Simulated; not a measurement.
# Ti(0001) / 5.0 Å vacuum / Ti(0001): how fine must the k-mesh be?, part 2 of 2

A convergence test of the meshes for Ti(0001) / 5.0 Å vacuum / Ti(0001).

unnamed code; plane-wave DFT, PBE, PAW files; density and current solved under bias between two reservoirs (Landauer), atoms on ideal sites.

So far. Step 4 (Transmission mesh of span 50 Å): The biased cycles converged, and the potential of a lead differs from one period to the next by at most 70 meV, more than the few hundredths of an eV wanted.

### Step 5. Transmission mesh of span 90 Å

This rung takes 11×11 points for the density and 36×36 for the transmission; the ladder names a rung by the width, 90 Å, that the transmission's count times the spacing of lattice rows has to reach.

The input, input.yaml:

```yaml
crystal:
  lattice:
    - [2.95, 0.0, 0.0]
    - [-1.475, 2.5547749412, 0.0]
    - [0.0, 0.0, 65.86]
  atoms:
    - { symbol: Ti, position: [0.3333333333, 0.6666666667, 0.1062860613] }
    - { symbol: Ti, position: [0.6666666667, 0.3333333333, 0.1418615244] }
    - { symbol: Ti, position: [0.3333333333, 0.6666666667, 0.1774369875] }
    - { symbol: Ti, position: [0.6666666667, 0.3333333333, 0.2130124507] }
    - { symbol: Ti, position: [0.3333333333, 0.6666666667, 0.2485879138] }
    - { symbol: Ti, position: [0.6666666667, 0.3333333333, 0.2841633769] }
    - { symbol: Ti, position: [0.3333333333, 0.6666666667, 0.31973884] }
    - { symbol: Ti, position: [0.6666666667, 0.3333333333, 0.3553143031] }
    - { symbol: Ti, position: [0.3333333333, 0.6666666667, 0.3908897662] }
    - { symbol: Ti, position: [0.6666666667, 0.3333333333, 0.4264652293] }
    - { symbol: Ti, position: [0.3333333333, 0.6666666667, 0.4620406924] }
    - { symbol: Ti, position: [0.3333333333, 0.6666666667, 0.5379593076] }
    - { symbol: Ti, position: [0.6666666667, 0.3333333333, 0.5735347707] }
    - { symbol: Ti, position: [0.3333333333, 0.6666666667, 0.6091102338] }
    - { symbol: Ti, position: [0.6666666667, 0.3333333333, 0.6446856969] }
    - { symbol: Ti, position: [0.3333333333, 0.6666666667, 0.68026116] }
    - { symbol: Ti, position: [0.6666666667, 0.3333333333, 0.7158366231] }
    - { symbol: Ti, position: [0.3333333333, 0.6666666667, 0.7514120862] }
    - { symbol: Ti, position: [0.6666666667, 0.3333333333, 0.7869875493] }
    - { symbol: Ti, position: [0.3333333333, 0.6666666667, 0.8225630125] }
    - { symbol: Ti, position: [0.6666666667, 0.3333333333, 0.8581384756] }
    - { symbol: Ti, position: [0.3333333333, 0.6666666667, 0.8937139387] }
kpoints:
  mp_grid: { grid: [11, 11, 1] }
hamiltonian:
  xc: pbe
scf:
  occupations: { method: fermi_dirac, width: 0.1 }
  max_iter: 80
output:
  current_voltage:
    leads: [[4, 6], [15, 17]]
    bias: [0.5]
    kmesh: [36, 36]
    de: 0.036
    electrode_ends: [10, 11]
  write_potential: true
  write_density: true
  volumetric_format: npy
```

On the command line:

```sh
> dft run input.yaml --threads 4 --pin off --max-ram 15360MiB --backend cpu --events-out ev --progress --plain --runs-dir out
```

Numbers of over 12 decimals in the logs are rounded to 6 here.

Output:

```text
[...]
Crystal: 22 atoms, lattice volume = 496.360 Å³
Basis set: ecut = 420 eV, 9533 PW (Γ)
Bands: 159, of which v1, the nominal top of the filled ones, is band 132 counted from 1 (131 counted from 0)
Symmetry: 12 space group operations
[...]
k-points: 16 of 121 (time reversal used)
[...]
SCF iter   1: F=—  HF=-54989.561663 eV  |F-HF|=—  |Δ(HF+E_count)|=         —  Δρ=1.33e-2  dr2=4.13e1  ethr=1.77e-3  ⟨swp⟩=9.0  Hψ=11709  notcnv=0
[...]
SCF iter   9: F=-54989.394103 eV  HF=-54989.394103 eV  |F-HF|=2.56e-8  |Δ(HF+E_count)|=   4.28e-8  Δρ=1.02e-6  dr2=2.99e-8  ethr=3.79e-11  ⟨swp⟩=8.1  Hψ=5805  notcnv=0
SCF 1 converged in 9 iterations: F = -54989.394103 eV  dr2 = 2.99e-8
[...]
bias +0 V, iteration  1: dr2 2.70e-2 eV, mean Fermi level 9.3893 eV
bias +0 V, iteration  2: dr2 8.62e-4 eV, mean Fermi level 9.3921 eV
bias +0 V, iteration  3: dr2 4.80e-4 eV, mean Fermi level 9.3909 eV
bias +0 V, iteration  4: dr2 2.67e-5 eV, mean Fermi level 9.3912 eV
bias +0 V, iteration  5: dr2 6.73e-7 eV, mean Fermi level 9.3914 eV
bias +0 V, iteration  6: dr2 1.53e-7 eV, mean Fermi level 9.3915 eV
bias +0 V, iteration  7: dr2 2.53e-8 eV, mean Fermi level 9.3915 eV
bias +0.5 V, iteration  1: dr2 9.56e2 eV, mean Fermi level 9.3556 eV
bias +0.5 V, iteration  2: dr2 7.96e1 eV, mean Fermi level 9.3956 eV
bias +0.5 V, iteration  3: dr2 9.15e0 eV, mean Fermi level 9.3886 eV
bias +0.5 V, iteration  4: dr2 2.63e-1 eV, mean Fermi level 9.3934 eV
bias +0.5 V, iteration  5: dr2 1.92e-2 eV, mean Fermi level 9.3929 eV
bias +0.5 V, iteration  6: dr2 6.18e-4 eV, mean Fermi level 9.3930 eV
bias +0.5 V, iteration  7: dr2 8.20e-5 eV, mean Fermi level 9.3929 eV
bias +0.5 V, iteration  8: dr2 8.67e-5 eV, mean Fermi level 9.3927 eV
bias +0.5 V, iteration  9: dr2 5.48e-6 eV, mean Fermi level 9.3928 eV
bias +0.5 V, iteration 10: dr2 1.10e-6 eV, mean Fermi level 9.3928 eV
bias +0.5 V, iteration 11: dr2 2.73e-7 eV, mean Fermi level 9.3928 eV
bias +0.5 V, iteration 12: dr2 2.35e-8 eV, mean Fermi level 9.3928 eV
transmission: 400 of 3937 steps passed
transmission: 795 of 3937 steps passed
[...]
transmission: 3937 of 3937 steps passed
[...]
SCF converged after 9 iterations
Free energy (F): -54989.394103 eV
[...]
Internal energy: -54988.317182 eV  (E = F + TS)
E sigma→0 (E₀):  -54988.855643 eV
Entropy (-TS):   -1.076921 eV (-48.951 meV/atom)
Fermi energy:    9.390780 eV
[...]
--- Band table (eV; the first three rows and the last of 16) ---
  k-point 0: bands = [... 128 lower, 10.0389, 10.0389, 10.0389, 10.0389, 10.0411, 10.0446, 10.0446, 10.0446, ... 23 higher]
  k-point 1: bands = [... 128 lower, 9.8272, 9.8395, 9.8422, 9.8594, 9.8626, 9.8979, 9.9035, 9.9453, ... 23 higher]
  k-point 2: bands = [... 128 lower, 9.3902, 9.4282, 9.4879, 9.5452, 9.5488, 9.6155, 9.7156, 9.7462, ... 23 higher]
  k-point 15: bands = [... 128 lower, 8.8007, 8.8052, 9.1214, 9.1277, 9.1763, 9.1830, 9.2574, 9.2587, ... 23 higher]
--- Current–voltage curve ---
[...]
electrodes : end at 30.43 and 35.43 Å
  density    : 434 bands, filled at a thermal energy of 1.000e-1 eV; current at 300 K
[...]
At 0 V the conductance is 8.3095e-6 S, 1.1026e14 S/m².
```

Wall time 14 min (4 threads of Arm Neoverse V2, shared host); peak memory 6.1 GiB; 51 min of CPU time.

Numbers from this step:

| Property | Result |
| --- | --- |
| free energy | -54989.3941 eV |
| energy at zero smearing | -54988.8556 eV |
| conductance at 0 V | 1.10e14 S/m² |
| conductance at 0 V per cell | 0.1072 G₀ |
| current at 0.5 V | 1.55e-6 A |
| voltage drop at 0.5 V | 0.4295 V |
| I/V at the lowest positive bias, per cell | 0.04000 G₀ |

Cell area 7.537 Å². Current through one cell, I against bias:

| bias (V) | current through one cell, I (μA) |
| --- | --- |
| 0.000 | 0 |
| 0.500 | 1.55 |

Curves for up to five of the biases; the window between the two Fermi levels is ±V/2. The transmission per spin, zone mean by energy, zero at the mean Fermi level; read off at these points:

| energy (eV) | 0 V | 0.5 V |
| --- | --- | --- |
| -0.540 | - | 0.0569 |
| -0.504 | - | 0.0437 |
| -0.468 | - | 0.0444 |
| -0.432 | - | 0.0380 |
| -0.396 | - | 0.0310 |
| -0.360 | - | 0.0281 |
| -0.324 | - | 0.0289 |
| -0.288 | 0.0936 | 0.0254 |
| -0.252 | 0.0965 | 0.0250 |
| -0.216 | 0.0947 | 0.0250 |
| -0.180 | 0.0916 | 0.0132 |
| -0.144 | 0.0931 | 0.00980 |
| -0.108 | 0.0897 | 0.0100 |
| -0.072 | 0.0943 | 0.0115 |
| -0.036 | 0.107 | 0.0188 |
| 0.000 | 0.107 | 0.0339 |
| 0.036 | 0.109 | 0.0300 |
| 0.072 | 0.121 | 0.0527 |
| 0.108 | 0.128 | 0.0726 |
| 0.144 | 0.137 | 0.0770 |
| 0.180 | 0.158 | 0.0814 |
| 0.216 | 0.177 | 0.0824 |
| 0.252 | 0.176 | 0.0680 |
| 0.288 | 0.234 | 0.0669 |
| 0.324 | - | 0.0595 |
| 0.360 | - | 0.0570 |
| 0.396 | - | 0.0595 |
| 0.432 | - | 0.0631 |
| 0.468 | - | 0.0822 |
| 0.504 | - | 0.117 |
| 0.540 | - | 0.141 |

Table of open channels of the leads at 0 V, zone mean by energy, zero at the Fermi level:

| energy (eV) | channels left | channels right |
| --- | --- | --- |
| -0.288 | 0.431 | 0.431 |
| -0.252 | 0.486 | 0.486 |
| -0.216 | 0.523 | 0.523 |
| -0.180 | 0.554 | 0.554 |
| -0.144 | 0.586 | 0.586 |
| -0.108 | 0.582 | 0.582 |
| -0.072 | 0.568 | 0.568 |
| -0.036 | 0.619 | 0.619 |
| 0.000 | 0.667 | 0.667 |
| 0.036 | 0.662 | 0.662 |
| 0.072 | 0.690 | 0.690 |
| 0.108 | 0.749 | 0.749 |
| 0.144 | 0.833 | 0.833 |
| 0.180 | 0.917 | 0.917 |
| 0.216 | 0.995 | 0.995 |
| 0.252 | 0.994 | 0.994 |
| 0.288 | 1.08 | 1.08 |

The Hartree potential energy less that at 0 V, planar mean, 0.5 V by z:

z (Å), Hartree potential energy less that at 0 V, planar mean, 0.5 V (eV) and a bar from the least value:
```
      0.0      0.001 ###############
      2.5      0.134 #######################
      5.0      0.249 ##############################
      7.5      0.252 ##############################
     10.0      0.251 ##############################
     12.5      0.249 ##############################
     15.0      0.245 ##############################
     17.5      0.239 #############################
     20.0      0.228 #############################
     22.5      0.219 ############################
     25.0      0.217 ############################
     27.5      0.199 ###########################
     30.0      0.157 ########################
     32.5     -0.047 ############
     35.0     -0.155 ######
     37.5     -0.167 #####
     40.0     -0.199 ###
     42.5     -0.203 ###
     45.0     -0.216 ##
     47.5     -0.228 ##
     50.0     -0.239 #
     52.5     -0.246 #
     55.0     -0.248 
     57.5     -0.249 
     60.0     -0.256 
     62.5     -0.178 #####
     65.0     -0.045 ############
```

The conductance at 0 V is 1.1e14 S/m², 2.0 % over the 1.1e14 S/m² of the last finished run.

### Step 6. The ladder

This step: plane-wave DFT, PBE, PAW files; density and current solved under bias between two reservoirs (Landauer), atoms on ideal sites; current against the mesh across the current.

Current at 0.5 V against span of the transmission's mesh:

| span of the transmission's mesh (Å) | current at 0.5 V (μA) |
| --- | --- |
| 12.0 | 0.944 |
| 25.0 | 1.51 |
| 50.0 | 1.66 |
| 90.0 | 1.55 |

The conductance at 0 V by span of the transmission's mesh:

| span of the transmission's mesh (Å) | conductance at 0 V (S/m²) |
| --- | --- |
| 12.0 | 3.4e13 |
| 25.0 | 1.4e14 |
| 50.0 | 1.1e14 |
| 90.0 | 1.1e14 |

### Step 7. Results

| Quantity | Value |
| --- | --- |
| current at 0.5 V, least span asked of the mesh across the current 50 Å | 1.658 µA |
| current at 0.5 V, least span asked of the mesh across the current 90 Å | 1.550 µA |

In words: Over the ladder the current at 0.5 V spans 76 %. Against the dearest finished run (14 min), the cheapest (2.3 min) is 39 % off in the current and the next-dearest (7 min) 7.0 %. The dearest run is a reference, not a converged limit. Both meshes change along the ladder, but the two middle rungs share the density's mesh: between them the current moves by 9.7 %, the effect of the transmission's mesh alone. On every other k-point the current of the dearest run differs by up to 0.40 % (at 0.5 V), a sign, though no proof, that the mesh serves. The drop across the junction at 0.5 V runs from 0.407 to 0.433 V, and the leads' misfit from 70 to 114 meV.

[Logs are printed without paths, hosts, clocks, repeated set-up lines and the standing remarks that a program may print on its own settings, such as how far it seeks lower states.]

[Hosts, paths, dates, database ids (printed as entryN), source tags and the programs' standing remarks are cut or masked in the printed files.]
